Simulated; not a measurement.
# 1T-HfS2 monolayer in a perpendicular field, part 3 of 3

What dipole does a perpendicular field induce in the 1T-HfS2 monolayer, and does the gap follow? A positive field points along +c.

Plane-wave DFT, PBE-D3(BJ), built-in PAW.

So far, gap along the path (eV): step 3 (atoms held, field 0) 1.21; step 4 (field 0.1 V/Å) 1.21.

**5. Single point, field -0.1 V/Å**

input.yaml reads:

```yaml
crystal:
  lattice:
    - [3.6177711358, 0.0, 0.0]
    - [-1.8088855679, 3.1330817087, 0.0]
    - [0.0, 0.0, 20.911127452]
  atoms:
    - { symbol: S, position: [0.6666666667, 0.3333333333, 0.4303928624] }
    - { symbol: Hf, position: [0.0, 0.0, 0.5] }
    - { symbol: S, position: [0.3333333333, 0.6666666667, 0.5696071376] }
kpoints:
  mp_grid: { grid: [18, 18, 1] }
  band_path:
    path: [[0, 0, 0], [0.5, 0, 0], [0.33333333, 0.33333333, 0], [0, 0, 0]]
    npoints: 16
hamiltonian:
  xc: pbe
  dispersion: d3bj
scf:
  occupations: { method: fermi_dirac, width: 0.02585 }
  convergence: { dr2_threshold: 1.0e-10 }
efield:
  axis: 3
  dipole_correction: true
  ramp_position: 0.97
  ramp_width: 0.06
  amplitude: -0.1
output:
  write_potential: true
  write_density: true
  volumetric_format: npy
```

Launch:

```console
$ dft run input.yaml --threads 2 --pin off --max-ram 3072MiB --backend cpu --events-out ev --progress --plain --runs-dir out
```

Numbers of over 12 decimals in the logs are rounded to 6 here.

The log of the run:

```text
[...]
Crystal: 3 atoms, lattice volume = 237.023 Å³
Basis set: ecut = 420 eV, 4581 PW (Γ)
Bands: 23, of which v1, the nominal top of the filled ones, is band 19 counted from 1 (18 counted from 0)
Symmetry: 6 space group operations
k-points: 37 of 324 (time reversal used)
[...]
--- Band table (eV; the first three rows and the last of 37) ---
  k-point 0: bands = [... 15 lower, -4.6377, -2.9468, -2.0185, -2.0185, 0.0387, 0.0387, 0.7427, 3.2494]
  k-point 1: bands = [... 15 lower, -4.6184, -2.8604, -2.2688, -2.1163, 0.0653, 0.1598, 0.8127, 3.3288]
  k-point 2: bands = [... 15 lower, -4.5652, -2.8549, -2.6783, -2.3458, 0.0302, 0.4553, 1.0131, 3.0549]
  k-point 36: bands = [... 15 lower, -5.4748, -3.9345, -3.9076, -3.8395, 0.8035, 1.5935, 1.5960, 3.9085]
[key lines of the parts left out:]
SCF converged after 12 iterations
Free energy (F): -17530.887088 eV
Fermi energy:    -1.426998 eV
Dipole field:    D = -0.022534 V/Å  (p = -0.029517 e·Å, saw-weighted, corrected)
```

Wall time 13 s (2 threads of Intel Xeon Platinum 8488C (Sapphire Rapids), shared host); peak memory 0.6 GiB.

The dipole is -0.0295 e·Å, and the gap 1.210 eV.

**6. Response, atoms held**

This step: plane-wave DFT, PBE-D3(BJ), built-in PAW; response to a field along the normal, atoms held.

The dipoles give the slope, and the difference of two potentials shows where the field is screened.

This step gave:

- equivalent conductor thickness p/(ε₀AE): 4.712 Å
- distance between the outer atoms: 2.911 Å

Table of dipole of the cell by applied field:

```
applied field (V/Å)  dipole of the cell (e·Å)
            -0.1000                   -0.0295
             0.0000                    3.0e-6
             0.1000                    0.0295
```

Local field over the applied field, running mean. From the potentials at -0.1 and 0.1 V/Å; running mean over 2.5 Å. The local field over applied field by z:

z (Å), local field over applied field and a bar:
```
     4.07      1.000 ##############################
     4.36      1.000 ##############################
     4.79      0.999 ##############################
     5.08      0.997 ##############################
     5.52      0.993 ##############################
     5.81      0.985 ##############################
     6.10      0.973 #############################
     6.53      0.932 ############################
     6.83      0.883 ##########################
     7.12      0.813 ########################
     7.55      0.673 ###################
     7.84      0.571 ################
     8.28      0.416 ###########
     8.57      0.318 ########
     8.86      0.231 #####
     9.29      0.136 ##
     9.58      0.100 #
     9.87      0.080 
    10.31      0.068 
    10.60      0.068 
    11.04      0.080 
    11.33      0.100 #
    11.62      0.136 ##
    12.05      0.231 #####
    12.34      0.318 ########
    12.63      0.416 ###########
    13.07      0.571 ################
    13.36      0.673 ###################
    13.80      0.813 ########################
    14.09      0.883 ##########################
    14.38      0.932 ############################
    14.81      0.973 #############################
    15.10      0.985 ##############################
    15.39      0.993 ##############################
    15.83      0.997 ##############################
    16.12      0.999 ##############################
    16.55      1.000 ##############################
    16.85      1.000 ##############################
```

Electrons, planar mean, per unit field. Induced electron density against z:

```
z (Å)  induced electron density (e/Å³ per V/Å)
  4.5                                   2.5e-6
  5.0                                   8.7e-6
  5.5                                   2.9e-5
  6.0                                   9.7e-5
  6.5                                   3.0e-4
  7.0                                   8.5e-4
  7.5                                  0.00211
  8.0                                  0.00368
  8.5                                  0.00265
  9.0                                   6.0e-4
  9.5                                   2.4e-4
 10.0                                  -6.2e-4
 10.5                                   6.1e-5
 11.0                                   6.0e-4
 11.5                                  -4.1e-4
 12.0                                  -7.6e-4
 12.5                                 -0.00311
 13.0                                 -0.00347
 13.5                                 -0.00182
 14.0                                  -7.1e-4
 14.5                                  -2.4e-4
 15.0                                  -7.8e-5
 15.5                                  -2.4e-5
 16.0                                  -6.9e-6
 16.5                                  -2.0e-6
```

The smaller of the gaps on the path and on the k-mesh, counted as 0 under 0.03 eV. The gap stays at 1.21 eV for applied field from -0.1 to 0.1 V/Å.

By hand: between -0.1 and 0.1 V/Å the dipole changes by 0.05903 e·Å, a slope of 0.2952 e·Å²/V. A perfect conductor of thickness t has p = ε₀AEt, so t = 180.95 × 0.2952 / 11.335 = 4.71 Å (e/ε₀ = 180.95 V·Å, A in Å²).

The induced dipole is that of a conductor 4.71 Å thick.

**7. Results**

```
gap without field                          : 1.21 eV
ionisation energy, upper face              : 6.34 eV
electron affinity, upper face              : 5.13 eV
equivalent conductor thickness, atoms held : 4.71 Å
```

What this shows: The induced dipole equals that of a perfect conductor 4.71 Å thick, while the outer atoms lie 2.91 Å apart; an out-of-plane ε follows only once a thickness t is chosen, by 1 − 1/ε = 4.71 Å / t. The gap stays within 0.01 eV of 1.21 eV over the fields run, up to 0.1 V/Å in size. Semilocal functionals give gaps that are too small, and excitons are not included. Spin-orbit coupling is left out, which matters for the bands of elements this heavy.

[Logs are printed without paths, hosts, clocks, repeated set-up lines and the standing remarks that a program may print on its own settings, such as how far it seeks lower states.]

[Hosts, paths, dates, database ids (printed as entryN), source tags and the programs' standing remarks are cut or masked in the printed files.]

[Maps of the electrostatic potential energy from the program leave out the sawtooth potential of an applied field or a dipole correction, so their vacuum need not be flat; planar profiles and work functions include it.]
